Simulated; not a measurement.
# CdC2 (built on the sites of a database entry of MgC2): phonon inputs changed

Aim: a phonon run on CdC2 (built on the sites of a database entry of MgC2) at the usual settings, then tests of other inputs against it.

Main program and level: unnamed code; DFT PBE, scalar-relativistic, plane waves, norm-conserving pseudopotentials.

Report form: the programs' logs are mostly left out.

The structure was built from a prototype and need not be the compound's stable phase.

## Step 1: The structure

It takes space group P4_2/mnm (No. 136, tetragonal). The conventional cell has a = 3.965 Å, b = 3.965 Å, c = 5.913 Å, α = 90.00°, β = 90.00°, γ = 90.00°. Nearest to Cd lie 2 C at 2.18 Å. Nearest to C lie 1 C at 1.25 Å and 1 Cd at 2.18 Å. Farther neighbours are not listed.

## Step 2: Zone-centre response

The cell comes from relaxations at this level that are not shown. The zone centre comes first: it holds the modes that light can see, as far as symmetry allows. The response to a homogeneous field gives the Born charges and the dielectric tensor.

Input file input.yaml:

```yaml
crystal:
  lattice:
    - [3.9651099776, 0.0, 0.0]
    - [0.0, 3.9651099776, 0.0]
    - [0.0, 0.0, 5.9125324408]
  atoms:
    - { symbol: Cd, position: [0.5, 0.5, 0.0] }
    - { symbol: Cd, position: [0.0, 0.0, 0.5] }
    - { symbol: C, position: [0.8884665355, 0.8884665355, 0.0] }
    - { symbol: C, position: [0.6115334645, 0.3884665355, 0.5] }
    - { symbol: C, position: [0.1115334645, 0.1115334645, 0.0] }
    - { symbol: C, position: [0.3884665355, 0.6115334645, 0.5] }
kpoints:
  mp_grid: { grid: [8, 8, 4] }
hamiltonian:
  xc: pbe
  pseudopotentials: { kind: nc }
scf:
  occupations: { method: fixed }
output:
  eigenvalues: true
phonons:
  method: dfpt
  dielectric: true
  rigid_motions: translations
```

The run is started by

```
> dft run input.yaml --threads 8 --pin off --max-ram 14336MiB --backend cpu --events-out ev --progress --plain --runs-dir out
```

Run time: 83 s. Hardware: 8 threads of Intel Xeon 6975P-C (Granite Rapids), shared host; peak memory 6 GiB.

Numbers from this step:

| Property | Result |
| --- | --- |
| gap on the k-mesh | 3.096 eV |
| volume per atom | 15.49 Å³ |
| sum-rule residual before enforcement | 4.51e-4 eV/Å² |
| miss of the charge sum rule | 1.54e-4 e |
| estimated error of the dielectric tensor | 0.01745 |
| estimated error of the Born charges | 0.02359 e |
| point group | 4/mmm |
| highest optical mode at the zone centre (no LO-TO term) | 1948 cm⁻¹ |
| lowest optical zone-centre mode | -79.6 cm⁻¹ |
| mean high-frequency dielectric constant | 4.824 |
| largest Born charge (third of the trace) | 2.368 e |
| top of the zone-centre spectrum with the field | 1948 cm⁻¹ |

Without the LO-TO term. Patterns of degenerate modes are one choice out of their space. The modes at Γ (shares of kinetic energy by element, %) (negative means imaginary):

| mode | frequency (cm⁻¹) | symmetry | Cd % | C % |
| --- | --- | --- | --- | --- |
| 1 | -79.6 | Eu | 35 | 65 |
| 2 | -79.6 | Eu | 35 | 65 |
| 3 | -64.1 | A2u | 18 | 82 |
| 4 | 0.0 | acoustic | 82 | 18 |
| 5 | 0.0 | acoustic | 82 | 18 |
| 6 | 0.0 | acoustic | 82 | 18 |
| 7 | 45.5 | B1u | 98 | 2 |
| 8 | 60.9 | Eu | 66 | 34 |
| 9 | 60.9 | Eu | 66 | 34 |
| 10 | 252.7 | Eg | 0 | 100 |
| 11 | 252.7 | Eg | 0 | 100 |
| 12 | 286.6 | B1u | 2 | 98 |
| 13 | 366.2 | B1g | 0 | 100 |
| 14 | 373.5 | A2g | 0 | 100 |
| 15 | 453.5 | Eu | 17 | 83 |
| 16 | 453.5 | Eu | 17 | 83 |
| 17 | 1947.0 | A1g | 0 | 100 |
| 18 | 1948.1 | B2g | 0 | 100 |

Displacements in mode 2 (-79.6 cm⁻¹), the largest set to 1:
```
Cd1  0.33 -0.31  0.00
Cd2 -0.13  0.05  0.00
C3  -0.97  1.00  0.00
C4   0.01  0.23  0.00
C5  -0.97  1.00  0.00
C6   0.01  0.23  0.00
```

Displacements in mode 10 (252.7 cm⁻¹), the largest set to 1:
```
Cd1  0.00  0.00  0.00
Cd2  0.00  0.00  0.00
C3   0.00  0.00 -0.95
C4   0.00  0.00 -1.00
C5   0.00  0.00  0.95
C6   0.00  0.00  1.00
```

Before it was imposed, the acoustic sum rule was missed by 4.5e-4 eV/Å² and the charge sum rule by 1.5e-4 e. Small misses are needed for a sound result but don't prove that mesh and cutoff are converged. The lowest optical mode is imaginary, 79.6i cm⁻¹, so the energy falls along it.

## Step 3: Phonons on a q mesh

Stability and thermal properties need the whole zone. Linear response on a 2×2×2 q mesh gives force constants as far as a supercell of that size would, and the tensors from the zone-centre run are typed in so that the long-range dipole term is interpolated apart.

input.yaml, the sections that differ from step 2:

```yaml
phonons:
  method: dfpt
  qmesh: [2, 2, 2]
  temperatures: { t_max: 1000, t_step: 50 }
  qpath:
    path:
      - [[0.0, 0.0, 0.0], [0.0, 0.5, 0.0], [0.5, 0.5, 0.0], [0.0, 0.0, 0.0], [0.0, 0.0, 0.5], [0.0, 0.5, 0.5], [0.5, 0.5, 0.5], [0.0, 0.0, 0.5]]
      - [[0.0, 0.5, 0.0], [0.0, 0.5, 0.5]]
      - [[0.5, 0.5, 0.0], [0.5, 0.5, 0.5]]
    npoints: 10
  non_analytic_term:
    high_frequency_dielectric_tensor: [[5.1272, 0.0, 0.0], [0.0, 5.1272, 0.0], [0.0, 0.0, 4.2171]]
    born_effective_charges:
      - { species: Cd, tensor: [[2.3804, -0.2215, 0.0], [-0.2215, 2.3804, 0.0], [0.0, 0.0, 2.3428]] }
      - { species: Cd, tensor: [[2.3804, 0.2215, 0.0], [0.2215, 2.3804, 0.0], [0.0, 0.0, 2.3428]] }
      - { species: C, tensor: [[-1.1902, 0.1581, 0.0], [0.1581, -1.1902, 0.0], [0.0, 0.0, -1.1714]] }
      - { species: C, tensor: [[-1.1902, -0.1581, 0.0], [-0.1581, -1.1902, 0.0], [0.0, 0.0, -1.1714]] }
      - { species: C, tensor: [[-1.1902, 0.1581, 0.0], [0.1581, -1.1902, 0.0], [0.0, 0.0, -1.1714]] }
      - { species: C, tensor: [[-1.1902, -0.1581, 0.0], [-0.1581, -1.1902, 0.0], [0.0, 0.0, -1.1714]] }
    source: "zone-centre run at this cell"
# crystal, kpoints, hamiltonian, scf, output: as in step 2
```

Elapsed: 3.1 min, on 8 threads; peak memory 3.2 GiB; 24 min of CPU time.

Numbers from this step:

```yaml
sum_rule_residual_before_enforcement: 5.96e-5 eV/Å²
lowest_frequency_on_the_path: -82.70 cm⁻¹
highest_frequency_on_the_path_or_at_a_solved_wavevector: 1950 cm⁻¹
lowest_mode_on_the_q_mesh_acoustic_modes_at_gamma_apart: -82.7 cm⁻¹
```

Frequencies (cm⁻¹) solved at each irreducible wavevector; negative means imaginary. Frequencies by wavevector, by row:

| q in reciprocal lattice units | star | mode 1 | mode 2 | mode 3 | mode 4 | mode 16 | mode 17 | mode 18 |
| --- | --- | --- | --- | --- | --- | --- | --- | --- |
| 0 0 0 | 1 | -79.6 | -79.6 | -64.1 | 0 | 453.5 | 1947 | 1948 |
| 0 0 -0.5 | 1 | -82.7 | -82.7 | 31.8 | 31.8 | 454.1 | 1948 | 1948 |
| 0 -0.5 0 | 2 | -12.6 | -12.6 | 61.7 | 61.7 | 418.6 | 1949 | 1949 |
| 0 -0.5 -0.5 | 2 | 21.3 | 21.3 | 71.2 | 71.2 | 418.4 | 1949 | 1949 |
| -0.5 -0.5 0 | 1 | -22.5 | -22.5 | 43.8 | 43.8 | 473.9 | 1945 | 1945 |
| -0.5 -0.5 -0.5 | 1 | 47.1 | 47.1 | 54.5 | 54.5 | 474.2 | 1945 | 1945 |

Symmetry leaves 6 wavevectors to solve. The lowest mode among them, the acoustic zeros apart, lies at q = (0, 0, -0.5) and is imaginary, 82.7i cm⁻¹, so the energy falls along it.

## Step 4: Test: a path without a q mesh

The change under test: a path without a q mesh. Against the base run the input also has no typed dielectric and Born tensors and a cap on SCF iterations.

input.yaml, the sections that differ from step 3:

```yaml
scf:
  occupations: { method: fixed }
  max_iter: 100
phonons:
  method: dfpt
  qpath: { path: [[0, 0, 0], [0.5, 0, 0]], npoints: 10 }
# crystal, kpoints, hamiltonian, output: as in step 3
```

The job ended after 0.02 s (8 threads; peak memory 0.042 GiB).

The program refused the input before any cycle.

The program's message: “Error: invalid value for `phonons.qpath`: set with method: dfpt but no qmesh — the dispersion is interpolated from the force constants that qmesh's solves give; without qmesh the run has at most the z …”

The fault put into the input: a path without a q mesh.

## Step 5: What came out

```json
{"highest optical mode at the zone centre (no LO-TO term), base": "1948 cm⁻¹", "lowest optical zone-centre mode, base": "-79.6 cm⁻¹"}
```

**Reading.** With a path without a q mesh the run was refused at the start: a path without a q mesh. The base run itself has imaginary modes: it ran to its end, but the structure is not a minimum. The q mesh stands for a supercell only 7.9 Å across, so branches between the solved wavevectors are rough. The program warns that the interpolation holds no quadrupole term, so branches close to Γ can be off in this crystal. The starting cell was built on a prototype and not taken from a measurement, so the phase need not exist. These are harmonic frequencies at zero temperature: anharmonic shifts, linewidths and thermal expansion are left out.

[Logs are printed without paths, hosts, clocks, repeated set-up lines and the standing remarks that a program may print on its own settings, such as how far it seeks lower states.]

[Hosts, paths, dates, database ids (printed as entryN), source tags and the programs' standing remarks are cut or masked in the printed files.]
